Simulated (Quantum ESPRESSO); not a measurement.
# 1T-HfS2, 1 layer, rectangular cell, stepped through strain along the second axis, part 3 of 7

Aim: how the results for 1T-HfS2, 1 layer, rectangular cell change with strain along the second axis.

Quantum ESPRESSO 7.5; plane-wave DFT, PBE, GBRV ultrasoft pseudopotentials.

So far. Step 2 (Variable-cell relaxation of the reference):  The last row is no step: it is a fresh SCF in the final cell with a new plane-wave basis, +1 meV from the row before. Step 3 (Relaxing the ions, -4 %): The relaxation lowers the energy by 6 meV an atom.

### Step 4. Self-consistent run, -4 %

The self-consistent run of this member.

The input, m0.scf.in:

```
&control
  prefix = 'm0.scf'
  outdir = './out'
  pseudo_dir = './pseudo'
  calculation = 'scf'
  tprnfor = .true.
/
&system
  ibrav = 0
  nat = 6
  ntyp = 2
  ecutwfc = 40
  ecutrho = 200
  occupations = 'smearing'
  smearing = 'fd'
  degauss = 0.002
  nbnd = 28
/
&electrons
  conv_thr = 1e-09
  mixing_beta = 0.4
  electron_maxstep = 120
  mixing_mode = 'plain'
/
ATOMIC_SPECIES
  S   32.0600  s_pbe_v1.4.uspp.F.UPF
  Hf  178.4900  hf_pbe_v1.uspp.F.UPF
CELL_PARAMETERS angstrom
  3.65470642900000 0.00000000000000 0.00000000000000
  0.00000000000000 6.07445248800000 0.00000000000000
  0.00000000000000 0.00000000000000 18.21215919100000
ATOMIC_POSITIONS crystal
  S   0.500000000000 0.163216676900 0.418932689700
  S   0.000000000000 0.663216682100 0.418932692500
  Hf  0.000000000000 0.000000000000 0.500000000000
  Hf  0.500000000000 0.500000000000 0.500000000000
  S   0.000000000000 0.336783317800 0.581067307500
  S   0.500000000000 0.836783323000 0.581067310300
K_POINTS automatic
  8 4 1 0 0 0
```

The run is started by

```
> OMP_NUM_THREADS=1 mpirun -n 4 pw.x -nk 2 -in m0.scf.in > m0.scf.out
```

The log of the run:

```text
[banner, memory and clock lines left out]
Program PWSCF v.7.5 starts
[citation notice left out]

[...]
Message from routine setup:
[...]
bravais-lattice index     =            0
     lattice parameter (alat)  =       6.9064  a.u.
     unit-cell volume          =    2728.4605 (a.u.)^3
     number of atoms/cell      =            6
     number of atomic types    =            2
     number of electrons       =        48.00
     number of Kohn-Sham states=           28
     kinetic-energy cutoff     =      40.0000  Ry
     charge density cutoff     =     200.0000  Ry
     scf convergence threshold =      1.0E-09
     mixing beta               =       0.4000
     number of iterations used =            8  plain     mixing
     Exchange-correlation= SLA  PW   PBE  PBE
                           (   1   4   3   4   0   0   0)

[...]
PseudoPot. # 1 for S  read from file:
     ./pseudo/s_pbe_v1.4.uspp.F.UPF
     Pseudo is Ultrasoft + core correction, Zval =  6.0
     Generated by new atomic code, or converted to UPF format
     Using radial grid of  907 points,  6 beta functions with:
                l(1) =   0
                l(2) =   0
                l(3) =   1
                l(4) =   1
                l(5) =   2
                l(6) =   2
     Q(r) pseudized with  8 coefficients,  rinner =    1.300   1.300   1.300
                                                       1.300   1.300

     PseudoPot. # 2 for Hf read from file:
     ./pseudo/hf_pbe_v1.uspp.F.UPF
     Pseudo is Ultrasoft + core correction, Zval = 12.0
     Generated by new atomic code, or converted to UPF format
     Using radial grid of  921 points,  8 beta functions with:
                l(1) =   0
                l(2) =   0
                l(3) =   0
                l(4) =   1
                l(5) =   1
                l(6) =   2
                l(7) =   2
                l(8) =   3
     Q(r) pseudized with  6 coefficients,  rinner =    1.200   1.200   1.200
                                                       1.200   1.200   1.200
                                                       1.200

     atomic species   valence    mass     pseudopotential
     S                 6.00    32.06000     S ( 1.00)
     Hf               12.00   178.49000     Hf( 1.00)

      4 Sym. Ops., with inversion, found

[...]
number of k points=    15  Fermi-Dirac smearing, width (Ry)=  0.0020
[...]
Dense  grid:   130351 G-vectors     FFT dimensions: (  32,  54, 160)

     Smooth grid:    93147 G-vectors     FFT dimensions: (  27,  48, 144)

     Check: negative core charge=   -0.000015

     Initial potential from superposition of free atoms

     starting charge      43.9998, renormalised to      48.0000

     negative rho (up, down):  2.357E-01 0.000E+00
     Starting wfcs are   42 randomized atomic wfcs

     per-process dynamical memory:    80.2 Mb

     Self-consistent Calculation

     iteration #  1     ecut=    40.00 Ry     beta= 0.40
     Davidson diagonalization with overlap
     ethr =  1.00E-02,  avg # of iterations =  3.3

     negative rho (up, down):  2.272E-01 0.000E+00

     total energy              =    -414.87198814 Ry
     estimated scf accuracy    <       2.08967493 Ry

     iteration #  2     ecut=    40.00 Ry     beta= 0.40
[...]
negative rho (up, down):  2.259E-01 0.000E+00

[...]
total energy              =    -414.93652100 Ry
     estimated scf accuracy    <       0.41257213 Ry

     iteration #  3     ecut=    40.00 Ry     beta= 0.40
[...]
negative rho (up, down):  2.271E-01 0.000E+00

[...]
total energy              =    -415.00011643 Ry
     estimated scf accuracy    <       0.04709437 Ry

     iteration #  4     ecut=    40.00 Ry     beta= 0.40
[...]
negative rho (up, down):  2.291E-01 0.000E+00

[...]
total energy              =    -415.01113297 Ry
     estimated scf accuracy    <       0.01382031 Ry

     iteration #  5     ecut=    40.00 Ry     beta= 0.40
[...]
negative rho (up, down):  2.290E-01 0.000E+00

[...]
total energy              =    -415.01315138 Ry
     estimated scf accuracy    <       0.00550477 Ry

     iteration #  6     ecut=    40.00 Ry     beta= 0.40
[...]
negative rho (up, down):  2.296E-01 0.000E+00

[...]
total energy              =    -415.01462712 Ry
     estimated scf accuracy    <       0.00065358 Ry

[...]
iteration # 10     ecut=    40.00 Ry     beta= 0.40
[...]
negative rho (up, down):  2.296E-01 0.000E+00

[...]
total energy              =    -415.01471646 Ry
     estimated scf accuracy    <       0.00000018 Ry

     iteration # 11     ecut=    40.00 Ry     beta= 0.40
[...]
negative rho (up, down):  2.296E-01 0.000E+00

[...]
total energy              =    -415.01471655 Ry
     estimated scf accuracy    <       0.00000003 Ry

     iteration # 12     ecut=    40.00 Ry     beta= 0.40
[...]
negative rho (up, down):  2.296E-01 0.000E+00

[...]
total energy              =    -415.01471655 Ry
     estimated scf accuracy    <          6.8E-09 Ry

     iteration # 13     ecut=    40.00 Ry     beta= 0.40
[...]
negative rho (up, down):  2.296E-01 0.000E+00

[...]
End of self-consistent calculation

          k = 0.0000 0.0000 0.0000 ( 11635 PWs)   bands (ev):

   -63.7222 -63.7131 -32.5108 -32.3937 -32.3424 -32.3424 -32.2817 -32.2722
   -14.7669 -13.5876 -13.3866 -13.0091  -6.6396  -6.0641  -4.9204  -4.4955
    -4.4393  -4.2905  -4.2244  -3.1095  -3.0456  -2.8659  -1.9094  -1.6842
    -0.6694   0.0939   0.4458   0.8650

          k = 0.0000 0.1504 0.0000 ( 11649 PWs)   bands (ev):

   -63.7209 -63.7144 -32.4774 -32.3874 -32.3493 -32.3336 -32.3068 -32.2907
   -14.5724 -13.6514 -13.3884 -13.2253  -6.1423  -5.8438  -5.1159  -4.6899
    -4.4100  -4.3622  -4.2861  -3.0518  -2.9668  -2.7084  -2.4865  -2.3509
    -0.5416   0.3123   0.6418   1.1672

[...]
the Fermi energy is    -1.2129 ev

!    total energy              =    -415.01471655 Ry
     estimated scf accuracy    <          3.6E-10 Ry
     smearing contrib. (-TS)   =      -0.00000000 Ry
     internal energy E=F+TS    =    -415.01471655 Ry

     The total energy is F=E-TS. E is the sum of the following terms:
     one-electron contribution =   -1310.65262030 Ry
     hartree contribution      =     655.11258129 Ry
     xc contribution           =    -185.34345926 Ry
     ewald contribution        =     425.86878172 Ry

     convergence has been achieved in  13 iterations

     negative rho (up, down):  2.296E-01 0.000E+00

     Forces acting on atoms (cartesian axes, Ry/au):

     atom    1 type  1   force =     0.00000000   -0.00003394    0.00017825
     atom    2 type  1   force =     0.00000000   -0.00003383    0.00017806
     atom    3 type  2   force =     0.00000000    0.00000000    0.00000000
     atom    4 type  2   force =     0.00000000    0.00000000    0.00000000
     atom    5 type  1   force =     0.00000000    0.00003383   -0.00017806
     atom    6 type  1   force =     0.00000000    0.00003394   -0.00017825

     Total force =     0.000363     Total SCF correction =     0.000020

[...]
```

Elapsed: 51 s, on 4 MPI ranks of Arm Neoverse V1, shared host; peak memory 1 GiB.

Numbers from this step:

- free energy: -5646.5629 eV
- Fermi energy: -1.213 eV
- valence top, on the run's zero: -1.684 eV
- conduction bottom, on the run's zero: -0.7214 eV
- gap by band count: 0.9628 eV

### Step 5. Potential by pp.x, -4 %

plot_num = 11 writes the bare and Hartree potential, from which vacuum levels or, in a crystal, the mean potential are read.

The input, m0.pot.in:

```
&inputpp
  prefix = 'm0.scf'
  outdir = './out'
  filplot = 'm0.pot.dat'
  plot_num = 11
/
```

The run is started by

```
> OMP_NUM_THREADS=1 mpirun -n 4 pp.x -in m0.pot.in > m0.pot.out
```

The log of the run:

```text
[banner, memory and clock lines left out]
Program POST-PROC v.7.5 starts

          URL

     ./out/m0.scf.save/

     IMPORTANT: XC functional enforced from input :
     Exchange-correlation= PBE
                           (   1   4   3   4   0   0   0)
     Any further DFT definition will be discarded
     Please, verify this is what you really want

     Check: negative core charge=   -0.000015

     negative rho (up, down):  2.296E-01 0.000E+00

     Calling punch_plot, plot_num =  11
     Writing data to file  m0.pot.dat
     Message from routine chdens:
     namelist plot not found or invalid, exiting
```

Run time: 1.4 s. Hardware: 4 MPI ranks; peak memory 0.23 GiB.

Read from the output:

| Property | Result |
| --- | --- |
| slope of the potential above | 2.70e-5 eV/Å |
| upper vacuum line continued to the top atoms, over the valence top | 6.169 eV |
| slope of the potential below | -1.44e-5 eV/Å |
| lower vacuum line continued to the bottom atoms, over the valence top | 6.169 eV |
| vacuum level at the upper face over the valence top of the mesh | 6.169 eV |
| vacuum level at the lower face over the valence top of the mesh | 6.169 eV |

Electrostatic potential energy of an electron; zero at the highest filled level of the SCF mesh. Potential energy, planar mean against z:

| z (Å) | potential energy, planar mean (eV) |
| --- | --- |
| 0.0 | 6.17 |
| 0.5 | 6.17 |
| 1.0 | 6.17 |
| 1.5 | 6.17 |
| 2.0 | 6.17 |
| 2.5 | 6.17 |
| 3.0 | 6.17 |
| 3.5 | 6.17 |
| 4.0 | 6.17 |
| 4.5 | 6.17 |
| 5.0 | 6.16 |
| 5.5 | 6.12 |
| 6.0 | 5.93 |
| 6.5 | 5.01 |
| 7.0 | 0.587 |
| 7.5 | -8.61 |
| 8.0 | -7.75 |
| 8.5 | -5.43 |
| 9.0 | -5.35 |
| 9.5 | -5.67 |
| 10.0 | -5.85 |
| 10.5 | -9.67 |
| 11.0 | -3.62 |
| 11.5 | 3.91 |
| 12.0 | 5.70 |
| 12.5 | 6.07 |
| 13.0 | 6.15 |
| 13.5 | 6.16 |
| 14.0 | 6.17 |
| 14.5 | 6.17 |
| 15.0 | 6.17 |
| 15.5 | 6.17 |
| 16.0 | 6.17 |
| 16.5 | 6.17 |
| 17.0 | 6.17 |
| 17.5 | 6.17 |
| 18.0 | 6.17 |

[end of part 3 of 7]

[Logs are printed without paths, hosts, clocks, repeated set-up lines and the standing remarks that a program may print on its own settings, such as how far it seeks lower states.]

[Hosts, paths, dates, database ids (printed as entryN), source tags and the programs' standing remarks are cut or masked in the printed files.]

[Maps of the electrostatic potential energy from the unnamed code leave out the sawtooth potential of an applied field or a dipole correction, so their vacuum need not be flat; planar profiles and work functions include it.]
